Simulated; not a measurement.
# Ionisation potential and electron affinity of PtSe2/PtSe2 (1T bilayer)

Wanted: ionisation potential and electron affinity of PtSe2/PtSe2 (1T bilayer) from density functionals and G0W0.

Main program and level: unnamed code; density functionals and G0W0, plane waves, PAW, Coulomb interaction cut off across the vacuum.

This is a report of a sequence of runs, with most program output left out.

### 1. The starting structure

The cell holds 6 atoms: 2 Pt and 4 Se. Cell: a = 3.710 Å, b = 3.710 Å, c = 39.600 Å, α = 90.0°, β = 90.0°, γ = 120.0°. Regions: layer 1 (PtSe2), 3 atoms (1 Pt and 2 Se); layer 2 (PtSe2), 3 atoms (1 Pt and 2 Se). Vacuum lies along c.

The structure was relaxed with PBE-D3(BJ). The runs that relaxed it are not among those shown. Spin-orbit coupling is left out unless a step names it. The default PAW set here is soft_2. Its files were made with PBE. The Coulomb interaction is cut off across the vacuum.

### 2. PBE, 6×6×1 mesh

Levels along a band path, at the cheap level, show where the edges lie and whether the meshes to come will hold them.

This step: DFT, PBE, plane waves, PAW.

input.yaml reads:

```yaml
crystal:
  lattice:
    - [3.7095733006, 0.0, 0.0]
    - [-1.8547866503, 3.2125847155, 0.0]
    - [0.0, 0.0, 39.6]
  atoms:
    - { symbol: Pt, position: [0.0, 0.0, 0.429850082] }
    - { symbol: Se, position: [0.3333333333, 0.6666666667, 0.4631258126] }
    - { symbol: Se, position: [0.6666666667, 0.3333333333, 0.3963541962] }
    - { symbol: Pt, position: [0.3333333333, 0.6666666667, 0.570149918] }
    - { symbol: Se, position: [0.6666666667, 0.3333333333, 0.6036458038] }
    - { symbol: Se, position: [0.0, 0.0, 0.5368741874] }
  periodic: [true, true, false]
kpoints:
  mp_grid: { grid: [6, 6, 1] }
  band_path:
    path:
      - [0, 0, 0]
      - [0.5, 0, 0]
      - [0.3333333333333, 0.3333333333333, 0]
      - [0, 0, 0]
    npoints: 10
hamiltonian:
  xc: pbe
scf:
  occupations: { method: fermi_dirac, width: 0.02 }
  n_extra_bands: 6
output:
  eigenvalues: true
  write_density: true
  write_potential: true
  elf: true
  volumetric_format: npy
```

Started as:

```console
$ dft run input.yaml --threads 8 --pin off --max-ram 17510MiB --backend cpu --events-out ev --progress --plain --runs-dir out
```

It took 3.8 s on 8 threads of Arm Neoverse V2, shared host; peak memory 1.4 GiB.

This step gave:

- filled bands: 50
- gap: 0.6602 eV
- valence top at: k = (0.067, 0.067, 0.000)
- conduction bottom at: k = (0.250, 0.000, 0.000)
- least direct gap: 1.104 eV
- cell height: 39.6 Å
- thickness between outer atoms: 8.209 Å
- ionisation potential (top face): 5.137 eV
- electron affinity (top face): 4.477 eV

The gap is indirect, with the least direct gap 0.44 eV higher.

The planar mean of the electrostatic potential energy by height above the sheet's middle:

| height above the sheet's middle (Å) | planar mean of the electrostatic potential energy (eV) |
| --- | --- |
| -8 | -8.5e-4 |
| -7 | -0.0113 |
| -6 | -0.176 |
| -5 | -3.33 |
| -4 | -8.92 |
| -3 | -17.2 |
| -2 | -12.0 |
| -1 | -7.26 |
| 0 | -1.21 |
| 1 | -7.26 |
| 2 | -12.0 |
| 3 | -17.2 |
| 4 | -8.92 |
| 5 | -3.33 |
| 6 | -0.176 |
| 7 | -0.0113 |
| 8 | -8.5e-4 |

### 3. HSE06, 6×6×1 mesh

The screened hybrid is the usual rung above semilocal functionals: a quarter of exact exchange, cut off beyond a few ångström.

This step: DFT, HSE06, plane waves, PAW.

Edit input.yaml of step 2 so:

```diff
@@ -17,11 +17,13 @@
     path:
-      - [0, 0, 0]
-      - [0.5, 0, 0]
-      - [0.3333333333333, 0.3333333333333, 0]
-      - [0, 0, 0]
-    npoints: 10
+      - [0.0, 0.0, 0.0]
+      - [0.5, 0.0, 0.0]
+      - [0.3333333333, 0.3333333333, 0.0]
+      - [0.0666666667, 0.0666666667, 0.0]
+      - [0.25, 0.0, 0.0]
+      - [0.2, 0.0, 0.0]
+    npoints: 1
 hamiltonian:
-  xc: pbe
+  xc: hse06
 scf:
-  occupations: { method: fermi_dirac, width: 0.02 }
+  occupations: { method: fixed }
   n_extra_bands: 6
@@ -29,5 +31 @@
   eigenvalues: true
-  write_density: true
-  write_potential: true
-  elf: true
-  volumetric_format: npy
```

Run time: 2.1 min. Hardware: 8 threads; peak memory 8.4 GiB.

This step gave:

| Quantity | Value |
| --- | --- |
| gap | 1.192 eV |
| valence top at | k = (0.067, 0.067, 0.000) |
| conduction bottom at | k = (0.250, 0.000, 0.000) |
| least direct gap | 1.680 eV |
| cell height | 39.6 Å |
| thickness between outer atoms | 8.209 Å |
| ionisation potential (top face) | 5.582 eV |
| electron affinity (top face) | 4.390 eV |
| exact-exchange fraction | 0.25 |

The gap stands +0.53 eV against PBE.

### 4. G0W0@PBE, 331 bands, 6×6×1 mesh

Now the one-shot GW correction: screening in the RPA, then the self-energy of the levels asked for.

This step: G0W0 on PBE, plane waves, PAW.

Edit input.yaml of step 3 so:

```diff
@@ -15,17 +15,11 @@
   mp_grid: { grid: [6, 6, 1] }
-  band_path:
-    path:
-      - [0.0, 0.0, 0.0]
-      - [0.5, 0.0, 0.0]
-      - [0.3333333333, 0.3333333333, 0.0]
-      - [0.0666666667, 0.0666666667, 0.0]
-      - [0.25, 0.0, 0.0]
-      - [0.2, 0.0, 0.0]
-    npoints: 1
 hamiltonian:
-  xc: hse06
+  xc: pbe
 scf:
   occupations: { method: fixed }
-  n_extra_bands: 6
-output:
-  eigenvalues: true
+gw:
+  n_empty_bands: 281
+  ecut_chi: 41
+  qp_bands: [v2, c2]
+  qp_kpoints: band_edges
+  screening: { model: contour_deformation }
```

It took 70 s on 8 threads; peak memory 3.9 GiB; 8.8 min of CPU time.

Numbers from this step:

* bands summed: 331
* plane waves in the screening matrix: 239
* G0W0 gap on the mesh: 1.435 eV
* k of the valence top: 0, 0.1667, 0
* k of the conduction bottom: 0.3333, 0.3333, 0
* starting gap on the mesh: 0.9544 eV
* least direct G0W0 gap on the computed points: 1.647 eV

The gap on the mesh goes from 0.95 eV to 1.44 eV, a correction of +0.48 eV. Between the two edge states, bare exchange in place of the xc potential would open the gap by 4.79 eV, and correlation takes back 4.31 eV. The start differs from the 0.66 eV found before because this mesh misses an edge.

### 5. G0W0@PBE, 746 bands, 6×6×1 mesh

Bands and screening cutoff are moved together, since each hides the error of the other.

Edit input.yaml of step 4 so:

```diff
@@ -19,5 +19,6 @@
   occupations: { method: fixed }
+  convergence: { dr2_threshold: 1.0e-10 }
 gw:
-  n_empty_bands: 281
-  ecut_chi: 41
+  n_empty_bands: 696
+  ecut_chi: 75.0
   qp_bands: [v2, c2]
```

Run time: 5.7 min. Hardware: 8 threads; peak memory 11 GiB.

Numbers from this step:

| Quantity | Value |
| --- | --- |
| bands summed | 746 |
| plane waves in the screening matrix | 745 |
| G0W0 gap on the mesh | 1.510 eV |
| k of the valence top | 0, 0.1667, 0 |
| k of the conduction bottom | 0.3333, 0.3333, 0 |
| starting gap on the mesh | 0.9544 eV |
| least direct G0W0 gap on the computed points | 1.715 eV |

Against the run with 6×6×1 mesh, 281 empty bands, screening to 41 eV, the gap moves by +0.08 eV.

### 6. Edges on one scale

Energies in eV below the vacuum level of the top face. Times are wall times on 8 threads of Arm Neoverse V2, shared host, good to a factor of about two.

| level | mesh | ionisation potential | electron affinity | difference | time |
| --- | --- | --- | --- | --- | --- |
| PBE | 6×6×1 | 5.14 | 4.48 | 0.66 | 3.8 s |
| HSE06 | 6×6×1 | 5.58 | 4.39 | 1.19 | 2.1 min |
| G0W0@PBE, 331 bands | 6×6×1 | 5.11 | 3.68 | 1.44 | 70 s |
| G0W0@PBE, 746 bands | 6×6×1 | 5.43 | 3.92 | 1.51 | 5.7 min |

### 7. Outcome

```
PBE                                           : IP 5.14 eV, EA 4.48 eV
HSE06                                         : IP 5.58 eV, EA 4.39 eV
G0W0@PBE, 746 bands (short of the band limit) : IP 5.43 eV, EA 3.92 eV
estimated G0W0 limit                          : IP 5.68 eV, EA 4.11 eV
known limits                                  : not at the basis limit; coarse mesh for a sheet; no spin polarisation; d states lean on the start; no spin-orbit coupling
```

From 331 to 746 bands the ionisation potential grows by +0.32 eV while the gap changes by +0.08 eV. A line in one over the bands estimates limits of 5.68 eV and 4.11 eV. The 6×6×1 mesh misses a band edge: over a band path and the mesh of a run apart the PBE gap is 0.66 eV, so the G0W0 gap over the zone may lie about 0.29 eV below its value on the mesh. Absolute G0W0 levels, the valence edge above all, usually converge more slowly with bands than the gap, and all values hold for this one mesh. The mesh in the plane is coarse for a sheet; gap and any exciton binding can still move on denser ones. The runs have no spin polarisation. For a closed low-spin shell that is the natural state; where a d or f shell is open it is a constraint, and the gap is then not the crystal's own. With d states at the gap, one-shot GW leans hard on its start. The many-body steps are scalar-relativistic: spin-orbit coupling is not in them.

[Paths, hosts, dates, memory and timing lines, banners, echoed tables and standing remarks are left out of the program output.]

[Logs are printed without paths, hosts, clocks, repeated set-up lines and the standing remarks that a program may print on its own settings, such as how far it seeks lower states.]

[Runs of the session that timed out or met a known fault of the program may be left out.]

[Cells called generated may have been cut or substituted from an entry of the Crystallography Open Database or the Materials Project.]

[Hosts, paths, dates, database ids (printed as entryN), source tags and the programs' standing remarks are cut or masked in the printed files.]
